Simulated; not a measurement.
# From contact to tunnelling in a linear Sc chain

Wanted: the passage from contact to tunnelling in a linear Sc chain.

Method: DFT PBE, plane waves, PAW; relaxation of a chain's period, in the first sound run; inputs show where later runs differ.

### 1. Starting point

The cell holds 1 atom: 1 Sc. Its edges and angles: a = 7.500 Å, b = 7.500 Å, c = 3.162 Å, α = 90.0°, β = 90.0°, γ = 90.0°. Vacuum lies along a and b. The structure's axis is c.

### 2. Relaxing the period

Band widths follow the bond lengths, so the chain is relaxed first. The atoms and the third cell vector are free; the box across stays fixed as vacuum. Moments are seeded so that a magnetic state can form if it lies lower. A Fermi-Dirac smearing is set since the result may be a metal. The pressure printed is a third of the stress's trace over the whole box, vacuum included; only the stress along the axis is relaxed.

Input file input.yaml:

```yaml
crystal:
  lattice:
    - [7.5, 0.0, 0.0]
    - [0.0, 7.5, 0.0]
    - [0.0, 0.0, 3.162]
  atoms:
    - { symbol: Sc, position: [0.5, 0.5, 0.0], spin: 1.0 }
magnetization:
  spin_polarized: true
kpoints:
  mp_grid: { grid: [1, 1, 26] }
scf:
  occupations: { method: fermi_dirac, width: 0.05 }
hamiltonian:
  xc: pbe
relax:
  cell: { fix: [a, b, alpha, beta, gamma] }
  max_steps: 60
```

Launch:

```bash
$ dft run input.yaml --threads 4 --pin off --max-ram 8192MiB --backend cpu --events-out ev --progress --plain --runs-dir out
```

Numbers of over 12 decimals in the logs are rounded to 6 here.

What it wrote:

```text
Engine: dft, aarch64-unknown-linux-gnu
Pseudopotentials: kind: paw
Pseudopotential: Sc, paw, valence charge 11, recommended cutoff 420 eV (normal), Sc.paw
Functional definition: PBE
  parameter kappa = 0.804
  parameter beta = 0.066725
  exchange = pbe_x(kappa = kappa, mu = beta*pi^2/3)
  correlation = pbe_c(beta = beta)
Crystal: 1 atoms, lattice volume = 177.862 Å³
Basis set: ecut = 420 eV, 3507 PW (Γ), exchange–correlation on 108×108×48 points (8 copies of the dense FFT grid, shifted against one another)
Bands: 10, of which v1, the nominal top of the filled ones, is band 6 counted from 1 (5 counted from 0)
Symmetry: 16 space group operations
Space group: P4/mmm (ITA 123), of the structure as read, at distance tolerance 5.6e-5 Å
Magnetic group: BNS 123.339 (UNI 999), of the structure as read, at distance tolerance 5.6e-5 Å
k-points: 14 of 26
Non-local potential: Sc, projectors of the file, l = 0: 3, l = 1: 2, l = 2: 3, l = 3: 1
PAW form: soft (Blöchl's): semilocal exchange-correlation on the pseudo side does not see the compensation charge
PAW one-centre angular grid: Sc, 590 points (default); XC on 64 Gauss nodes
Initial density: superposition of atomic densities (neutral atoms: chi_scale 0, normalization atom)
Starting moments: Σ|m| = 1 μB on 1 of 1 site
Initial wavefunctions: pseudopotential atomic-orbital guess
Functional: x = pbe(κ = 0.804, μ = 0.219515), c = pbe(β = 0.066725)
SCF iter   1: F=—  HF=-2132.796173 eV  |F-HF|=—  |Δ(HF+E_count)|=         —  Δρ=1.26e-2 (↑1.26e-2 ↓5.09e-3)  dr2=9.36e-1  dr2_m=4.04e-2  M=1.355 μB ∫|m|=1.355 μB  β_m=0.30  ethr=3.10e-3  ⟨swp⟩=4.6  Hψ=3512  notcnv=0
Mixer restart at iter 1: flushing history
automatic band count: the SCF goes on with 14 bands, as 10 were too few: the levels above may hold too much charge
preconditioner: auto → LDOS  [metal: Δε(μ)=0.106 eV  Ē_g=3.265 eV  σ=0.050 eV  W_gap=0.49  n_scr=12 (ndim 8)  ℏωp=4.8 eV  f_vac=0.509  D(μ)=4.03/eV (n_scr^D=22)]
spin=Collinear: LDOS preconditioning applied to the charge; magnetization (m = ρ↑ − ρ↓) channel mixes plain (no charge-response kernel on spin).
SCF iter   2: F=—  HF=-2132.807319 eV  |F-HF|=—  |Δ(HF+E_count)|=   1.11e-2  Δρ=9.14e-3 (↑9.14e-3 ↓3.37e-3)  dr2=4.83e-1  dr2_m=2.73e-2  M=1.454 μB ∫|m|=1.454 μB  β_m=0.65  ethr=3.10e-3  ⟨swp⟩=2.0  Hψ=804  notcnv=0  defer=1
preconditioner: auto → none  [insulator: Δε(μ)=0.127 eV  Ē_g=3.205 eV  σ=0.050 eV  W_gap=0.56  n_scr=12 (ndim 8)  ℏωp=4.8 eV  f_vac=0.507  D(μ)=3.44/eV (n_scr^D=12)  ε∞_Penn≈3.3]
SCF iter   3: F=—  HF=-2132.872080 eV  |F-HF|=—  |Δ(HF+E_count)|=   6.48e-2  Δρ=1.59e-3 (↑1.59e-3 ↓1.34e-3)  dr2=6.73e-3  dr2_m=7.12e-4  M=1.642 μB ∫|m|=1.642 μB  β_m=0.76  ethr=3.10e-3  ⟨swp⟩=2.6  Hψ=720  notcnv=0  defer=1
SCF iter   4: F=—  HF=-2132.896577 eV  |F-HF|=—  |Δ(HF+E_count)|=         —  Δρ=6.37e-4 (↑6.37e-4 ↓3.43e-4)  dr2=1.29e-3  dr2_m=1.11e-4  M=1.659 μB ∫|m|=1.659 μB  β_m=0.76  ethr=6.12e-5  ⟨swp⟩=3.3  Hψ=861  notcnv=0  defer=4
Mixer restart at iter 4: flushing history
SCF iter   5: F=—  HF=-2132.897553 eV  |F-HF|=—  |Δ(HF+E_count)|=   9.76e-4  Δρ=6.11e-4 (↑6.11e-4 ↓1.61e-4)  dr2=1.14e-3  dr2_m=1.24e-4  M=1.674 μB ∫|m|=1.674 μB  β_m=0.61  ethr=1.17e-5  ⟨swp⟩=2.0  Hψ=788  notcnv=0  defer=4
SCF iter   6: F=—  HF=-2132.897423 eV  |F-HF|=—  |Δ(HF+E_count)|=   1.30e-4  Δρ=1.91e-4 (↑1.91e-4 ↓8.87e-5)  dr2=3.73e-5  dr2_m=2.02e-5  M=1.670 μB ∫|m|=1.670 μB  β_m=0.76  ethr=1.03e-5  ⟨swp⟩=3.0  Hψ=704  notcnv=0  defer=4
SCF iter   7: F=—  HF=-2132.897589 eV  |F-HF|=—  |Δ(HF+E_count)|=   1.66e-4  Δρ=5.72e-5 (↑5.72e-5 ↓2.25e-5)  dr2=7.31e-6  dr2_m=1.94e-6  M=1.674 μB ∫|m|=1.674 μB  β_m=0.76  ethr=3.39e-7  ⟨swp⟩=2.4  Hψ=734  notcnv=0  defer=4
SCF iter   8: F=—  HF=-2132.897599 eV  |F-HF|=—  |Δ(HF+E_count)|=   9.38e-6  Δρ=2.09e-5 (↑2.09e-5 ↓8.43e-6)  dr2=2.95e-7  dr2_m=3.08e-7  M=1.675 μB ∫|m|=1.675 μB  β_m=0.88  ethr=6.64e-8  ⟨swp⟩=2.7  Hψ=575  notcnv=0  defer=4
SCF iter   9: F=—  HF=-2132.897600 eV  |F-HF|=—  |Δ(HF+E_count)|=   1.01e-6  Δρ=4.41e-6 (↑4.41e-6 ↓1.49e-6)  dr2=1.43e-8  dr2_m=1.33e-8  M=1.674 μB ∫|m|=1.674 μB  β_m=0.94  ethr=2.68e-9  ⟨swp⟩=2.0  Hψ=556  notcnv=0  defer=4
SCF iter  10: F=—  HF=-2132.897600 eV  |F-HF|=—  |Δ(HF+E_count)|=   5.07e-8  Δρ=2.10e-6 (↑2.10e-6 ↓5.10e-7)  dr2=4.58e-9  dr2_m=2.26e-9  M=1.674 μB ∫|m|=1.674 μB  β_m=0.97  ethr=1.30e-10  ⟨swp⟩=1.9  Hψ=1124  notcnv=0
SCF iter  11: F=-2132.897600 eV  HF=-2132.897600 eV  |F-HF|=8.64e-12  |Δ(HF+E_count)|=   8.88e-9  Δρ=3.23e-7 (↑3.23e-7 ↓8.40e-8)  dr2=9.89e-11  dr2_m=4.64e-11  M=1.674 μB ∫|m|=1.674 μB  ethr=4.16e-11  ⟨swp⟩=3.3  Hψ=834  notcnv=0
SCF 1 converged in 11 iterations: F = -2132.897600 eV  dr2 = 9.89e-11
  greatest PAW one-centre occupation: 0.998 electrons in one spin orbital (limit 2), on the Sc atom at site 0 (counted from 0), in its partial waves of l = 0
relax step   1: F+E_penalty+E_count = -2132.89759971 eV  Δ(F+E_penalty+E_count) = +0.000e0 eV  max|allowed force component| = 0.000e0 eV/Å  Δτ_max = 0.0000 Å  P = -0.674 GPa  Ω = 177.862 Å³  fix = [a, b, alpha, beta, gamma]  reactions: a -0.382, b -0.382 GPa  (11 SCF iters, dr2 threshold 1.00e-7 eV, accepted)
Crystal: 1 atoms, lattice volume = 174.175 Å³
Basis set: ecut = 420 eV, 3427 PW (Γ), exchange–correlation on 108×108×48 points (8 copies of the dense FFT grid, shifted against one another)
Bands: 14, of which v1, the nominal top of the filled ones, is band 6 counted from 1 (5 counted from 0)
Initial density: handed on by an earlier stage of this run
Starting moments: Σ|m| = 1 μB on 1 of 1 site; this step starts from the density that it was given
Initial wavefunctions: those handed on with the density
iter 1 solved again at ethr=1.87e-5 eV; its pass at ethr=3.10e-3 eV (dr2=2.06e-3 eV) is discarded
SCF iter   1: F=—  HF=-2132.922947 eV  |F-HF|=—  |Δ(HF+E_count)|=         —  Δρ=8.21e-4 (↑8.21e-4 ↓2.05e-4)  dr2=2.08e-3  dr2_m=2.54e-4  M=1.683 μB ∫|m|=1.683 μB  β_m=0.65  ethr=1.87e-5  ⟨swp⟩=1.1  Hψ=2472  notcnv=0
preconditioner: auto → LDOS  [metal: Δε(μ)=0.059 eV  Ē_g=3.224 eV  σ=0.050 eV  W_gap=0.28  n_scr=8 (ndim 8)  ℏωp=4.9 eV  f_vac=0.520  D(μ)=2.67/eV (n_scr^D=8)]
spin=Collinear: LDOS preconditioning applied to the charge; magnetization (m = ρ↑ − ρ↓) channel mixes plain (no charge-response kernel on spin).
SCF iter   2: F=—  HF=-2132.922916 eV  |F-HF|=—  |Δ(HF+E_count)|=   3.09e-5  Δρ=3.09e-4 (↑3.09e-4 ↓1.10e-4)  dr2=2.64e-4  dr2_m=4.19e-5  M=1.688 μB ∫|m|=1.688 μB  β_m=0.61  ethr=1.87e-5  ⟨swp⟩=2.1  Hψ=583  notcnv=0
[...]
relax step   2: F+E_penalty+E_count = -2132.92315089 eV  Δ(F+E_penalty+E_count) = -2.555e-2 eV  max|allowed force component| = 0.000e0 eV/Å  Δτ_max = 0.0000 Å  P = -0.570 GPa  Ω = 174.175 Å³  energy of the carried Pulay correction = +9.012e-5 eV  fix = [a, b, alpha, beta, gamma]  reactions: a -0.386, b -0.386 GPa  (7 SCF iters, dr2 threshold 1.00e-7 eV, accepted)
Crystal: 1 atoms, lattice volume = 165.504 Å³
Basis set: ecut = 420 eV, 3265 PW (Γ), exchange–correlation on 108×108×48 points (8 copies of the dense FFT grid, shifted against one another)
iter 1 solved again at ethr=9.68e-5 eV; its pass at ethr=3.10e-3 eV (dr2=1.07e-2 eV) is discarded
SCF iter   1: F=—  HF=-2132.947203 eV  |F-HF|=—  |Δ(HF+E_count)|=         —  Δρ=1.61e-3 (↑1.61e-3 ↓5.11e-4)  dr2=1.11e-2  dr2_m=8.15e-4  M=1.700 μB ∫|m|=1.700 μB  β_m=0.30  ethr=9.68e-5  ⟨swp⟩=1.0  Hψ=2573  notcnv=0
preconditioner: auto → LDOS  [metal: Δε(μ)=0.024 eV  Ē_g=3.426 eV  σ=0.050 eV  W_gap=0.12  n_scr=12 (ndim 8)  ℏωp=5.0 eV  f_vac=0.521  D(μ)=2.58/eV (n_scr^D=12)]
spin=Collinear: LDOS preconditioning applied to the charge; magnetization (m = ρ↑ − ρ↓) channel mixes plain (no charge-response kernel on spin).
SCF iter   2: F=—  HF=-2132.947677 eV  |F-HF|=—  |Δ(HF+E_count)|=   4.74e-4  Δρ=1.17e-3 (↑1.17e-3 ↓3.08e-4)  dr2=5.31e-3  dr2_m=4.79e-4  M=1.704 μB ∫|m|=1.704 μB  β_m=0.62  ethr=9.68e-5  ⟨swp⟩=2.0  Hψ=439  notcnv=0
SCF iter   3: F=—  HF=-2132.948407 eV  |F-HF|=—  |Δ(HF+E_count)|=   7.30e-4  Δρ=2.55e-4 (↑2.55e-4 ↓1.89e-4)  dr2=1.05e-4  dr2_m=3.49e-5  M=1.719 μB ∫|m|=1.719 μB  β_m=0.81  ethr=4.83e-5  ⟨swp⟩=2.3  Hψ=554  notcnv=0
SCF iter   4: F=—  HF=-2132.948740 eV  |F-HF|=—  |Δ(HF+E_count)|=   3.33e-4  Δρ=5.57e-5 (↑5.57e-5 ↓2.66e-5)  dr2=7.17e-6  dr2_m=1.21e-6  M=1.722 μB ∫|m|=1.722 μB  β_m=0.76  ethr=9.53e-7  ⟨swp⟩=2.5  Hψ=717  notcnv=0
SCF iter   5: F=—  HF=-2132.948746 eV  |F-HF|=—  |Δ(HF+E_count)|=   6.24e-6  Δρ=1.11e-5 (↑8.54e-6 ↓1.11e-5)  dr2=6.37e-7  dr2_m=4.62e-8  M=1.723 μB ∫|m|=1.723 μB  β_m=0.83  ethr=6.51e-8  ⟨swp⟩=2.9  Hψ=581  notcnv=0
SCF iter   6: F=—  HF=-2132.948747 eV  |F-HF|=—  |Δ(HF+E_count)|=   1.24e-6  Δρ=5.61e-6 (↑4.78e-6 ↓5.61e-6)  dr2=1.64e-7  dr2_m=2.40e-8  M=1.723 μB ∫|m|=1.723 μB  β_m=0.91  ethr=5.79e-9  ⟨swp⟩=2.0  Hψ=442  notcnv=0
SCF iter   7: F=-2132.948748 eV  HF=-2132.948748 eV  |F-HF|=1.04e-10  |Δ(HF+E_count)|=   1.57e-7  Δρ=1.11e-6 (↑1.11e-6 ↓9.18e-7)  dr2=1.24e-8  dr2_m=1.71e-10  M=1.723 μB ∫|m|=1.723 μB  ethr=9.09e-10  ⟨swp⟩=2.2  Hψ=1099  notcnv=0
SCF 3 converged in 7 iterations: F = -2132.948748 eV  dr2 = 1.24e-8
relax step   3: F+E_penalty+E_count = -2132.94874752 eV  Δ(F+E_penalty+E_count) = -2.560e-2 eV  max|allowed force component| = 0.000e0 eV/Å  Δτ_max = 0.0000 Å  P = -0.264 GPa  Ω = 165.504 Å³  energy of the carried Pulay correction = +3.198e-4 eV  fix = [a, b, alpha, beta, gamma]  reactions: a -0.396, b -0.396 GPa  (7 SCF iters, dr2 threshold 1.00e-7 eV, accepted)
Basis set: ecut = 420 eV, 3265 PW (Γ), exchange–correlation on 108×108×40 points (8 copies of the dense FFT grid, shifted against one another)
Initial wavefunctions: pseudopotential atomic-orbital guess (no wavefunctions were taken with the density)
iter 1 solved again at ethr=3.79e-8 eV; its pass at ethr=3.10e-3 eV (dr2=4.17e-6 eV) is discarded
SCF iter   1: F=—  HF=-2132.948464 eV  |F-HF|=—  |Δ(HF+E_count)|=         —  Δρ=2.29e-5 (↑1.90e-5 ↓2.29e-5)  dr2=3.71e-7  dr2_m=4.43e-8  M=1.723 μB ∫|m|=1.723 μB  β_m=0.65  ethr=3.79e-8  ⟨swp⟩=3.6  Hψ=3017  notcnv=0
preconditioner: auto → LDOS  [metal: Δε(μ)=0.012 eV  Ē_g=3.401 eV  σ=0.050 eV  W_gap=0.06  n_scr=8 (ndim 8)  ℏωp=5.0 eV  f_vac=0.525  D(μ)=2.81/eV (n_scr^D=12)]
spin=Collinear: LDOS preconditioning applied to the charge; magnetization (m = ρ↑ − ρ↓) channel mixes plain (no charge-response kernel on spin).
SCF iter   2: F=—  HF=-2132.948466 eV  |F-HF|=—  |Δ(HF+E_count)|=   2.15e-6  Δρ=8.03e-6 (↑6.83e-6 ↓8.03e-6)  dr2=7.09e-8  dr2_m=4.85e-9  M=1.723 μB ∫|m|=1.723 μB  β_m=0.61  ethr=3.37e-9  ⟨swp⟩=2.6  Hψ=553  notcnv=0
SCF iter   3: F=—  HF=-2132.948466 eV  |F-HF|=—  |Δ(HF+E_count)|=   9.18e-8  Δρ=1.79e-6 (↑1.13e-6 ↓1.79e-6)  dr2=4.35e-9  dr2_m=1.60e-9  M=1.723 μB ∫|m|=1.723 μB  β_m=0.71  ethr=6.44e-10  ⟨swp⟩=1.8  Hψ=438  notcnv=0
SCF iter   4: F=—  HF=-2132.948466 eV  |F-HF|=—  |Δ(HF+E_count)|=   5.34e-9  Δρ=4.63e-7 (↑3.86e-7 ↓4.63e-7)  dr2=2.91e-10  dr2_m=2.15e-10  M=1.723 μB ∫|m|=1.723 μB  β_m=0.86  ethr=3.96e-11  ⟨swp⟩=1.9  Hψ=453  notcnv=0
SCF iter   5: F=—  HF=-2132.948466 eV  |F-HF|=—  |Δ(HF+E_count)|=  4.56e-10  Δρ=6.16e-8 (↑6.16e-8 ↓5.08e-8)  dr2=5.54e-12  dr2_m=3.74e-12  M=1.723 μB ∫|m|=1.723 μB  β_m=0.93  ethr=2.65e-12  ⟨swp⟩=3.0  Hψ=587  notcnv=0
SCF iter   6: F=-2132.948466 eV  HF=-2132.948466 eV  |F-HF|=3.64e-12  |Δ(HF+E_count)|=  9.78e-11  Δρ=3.42e-8 (↑3.42e-8 ↓9.01e-9)  dr2=2.80e-12  dr2_m=4.72e-13  M=1.723 μB ∫|m|=1.723 μB  ethr=1.00e-12  ⟨swp⟩=3.8  Hψ=1293  notcnv=0
SCF 4 converged in 6 iterations: F = -2132.948466 eV  dr2 = 2.80e-12
relax step   4: F+E_penalty+E_count = -2132.94846630 eV  Δ(F+E_penalty+E_count) = +2.812e-4 eV  max|allowed force component| = 0.000e0 eV/Å  Δτ_max = 0.0000 Å  P = -0.265 GPa  Ω = 165.504 Å³  fix = [a, b, alpha, beta, gamma]  reactions: a -0.397, b -0.397 GPa  stress off target by 6.83e-4 GPa on what of the cell is left free  SCF on the basis re-selected at this cell (its energy is not comparable with the rows above)  (6 SCF iters)
basis re-selected at this cell: Δ(F+E_penalty+E_count) = +2.812e-4 eV, ΔP = -0.001 GPa vs the last step (what re-selecting the basis moved, of the pressure what is left beyond the Pulay correction that the steps carried, after the strain that the cell walked since its last selection, with what the two solves' SCF thresholds leave and, on support functions, any second-order correction that the steps lacked; it is no measure of the basis error at this ecutwfc). The dense FFT grid was sized anew with the basis: this SCF ran on 54×54×20 points, the steps before it on 54×54×24, so part of this shift can come from that change (see relax.cell in the input reference). [rest of the remark cut]
SCF converged after 6 iterations
Magnetization: 1.7227 μB (6.3613 up, 4.6387 down)
Absolute magnetization: 1.7227 μB (∫|ρ↑−ρ↓|, with the PAW one-centre terms)
Spin contamination: 0.0086 ħ² per cell (⟨S²⟩ above its minimum at these occupations)
Per-site moments (μB) at R_I (Å): [(1.056933, 1.213697)]
Free energy (F): -2132.948466 eV
Harris-Foulkes:  -2132.948466 eV  (|F-HF|=3.64e-12)
Internal energy: -2132.925417 eV  (E = F + TS)
E sigma→0 (E₀):  -2132.936942 eV
Entropy (-TS):   -0.023049 eV (-23.049 meV/atom)
Fermi energy:    -0.954697 eV
--- Per-component energies (eV) ---
  E_band       = -288.640690
  E_kinetic    = 258.377463
  E_local      = -1868.510197  (includes V_loc(G=0)·N_el)
  E_nonlocal   = 87.197146
  E_hartree    = 738.750128
  E_xc         = -101.326902
  E_vxc        = -125.116848  (∫ρ·V_xc dr)
  E_paw        = -956.801820  (= ΣΔE_a)
  E_vpaw       = -118.088443  (= ΣTr[D̂ρ^β])
  E_aug_tail   = 0.000010  (compensation charges beyond the density's cutoff)
  E_ewald      = -290.611244
  E_smearing   = -0.023049  (= −TS)
  E_closure    = 0.000000  (closes the sum)
  Σ components = -2132.948466   (vs F -2132.948466, Δ=0.00e0)
--- Forces (eV/Å), atoms counted from 1 ---
  atom   1  Sc     0.00000000     0.00000000     0.00000000
  max |Σ_I F_I| component: 8.84e-29 eV/Å
--- Stress (GPa, compression-positive) ---
       -0.396593       0.000000       0.000000
        0.000000      -0.396593       0.000000
        0.000000       0.000000      -0.000683
  P = ⅓ Tr σ = -0.2646 GPa (-2.646 kbar)
--- Relaxed structure (3 steps of the walk, 3 accepted, 1 SCFs on fresh bases) ---
  F+E_penalty+E_count = -2132.94846630 eV   max|allowed force component| = 0.000e0 eV/Å   (the final SCF, on the basis selected at the relaxed cell)
  cell:  # Å, volume = 165.5042 Å³
    - [7.5, 0.0, 0.0]
    - [0.0, 7.5, 0.0]
    - [0.0, 0.0, 2.942297]
  atoms:
    - { symbol: Sc, position: [0.5, 0.5, 0.0] }
```

Wall time 5.5 s (4 threads of Arm Neoverse V1, shared host); peak memory 0.44 GiB; 20 s of CPU time.

The steps of the relaxation:

```csv
step,energy less that of the first step (eV),largest force component (eV/Å),pressure (GPa),volume (Å³)
1,0.0000,0.0000,-0.67,177.86
2,-0.0256,0.0000,-0.57,174.17
3,-0.0511,0.0000,-0.26,165.50
4*,-0.0509,0.0000,-0.26,165.50
```

Relaxation steps marked * repeat the geometry before them on a plane-wave basis chosen anew for their cell, so energy and pressure can jump there.

```csv
cell as run,before,after,change
c (Å),3.162,2.942,-6.9 %
```

The relaxed structure:

```cif
data_structure
_symmetry_space_group_name_H-M 'P 1'
_symmetry_Int_Tables_number 1
_cell_length_a 7.5000
_cell_length_b 7.5000
_cell_length_c 2.9423
_cell_angle_alpha 90.000
_cell_angle_beta 90.000
_cell_angle_gamma 90.000
_cell_volume 165.50
loop_
_atom_site_label
_atom_site_type_symbol
_atom_site_fract_x
_atom_site_fract_y
_atom_site_fract_z
_atom_site_occupancy
Sc1 Sc 0.50000 0.50000 0.00000 1
```

Numbers from this step:

```yaml
energy_at_zero_smearing: -2132.9369 eV
total_moment: 1.723 μB
absolute_moment: 1.723 μB
cell_length_along_the_wire: 2.942 Å
```

Site moment by atom:

```csv
atom,site moment (μB)
Sc1,1.06
```

The cell's length comes to 2.942 Å with an absolute moment of 1.72 μB a cell.

(Continued in part 2 of 4.)

[Logs are printed without paths, hosts, clocks, repeated set-up lines and the standing remarks that a program may print on its own settings, such as how far it seeks lower states.]

[Hosts, paths, dates, database ids (printed as entryN), source tags and the programs' standing remarks are cut or masked in the printed files.]
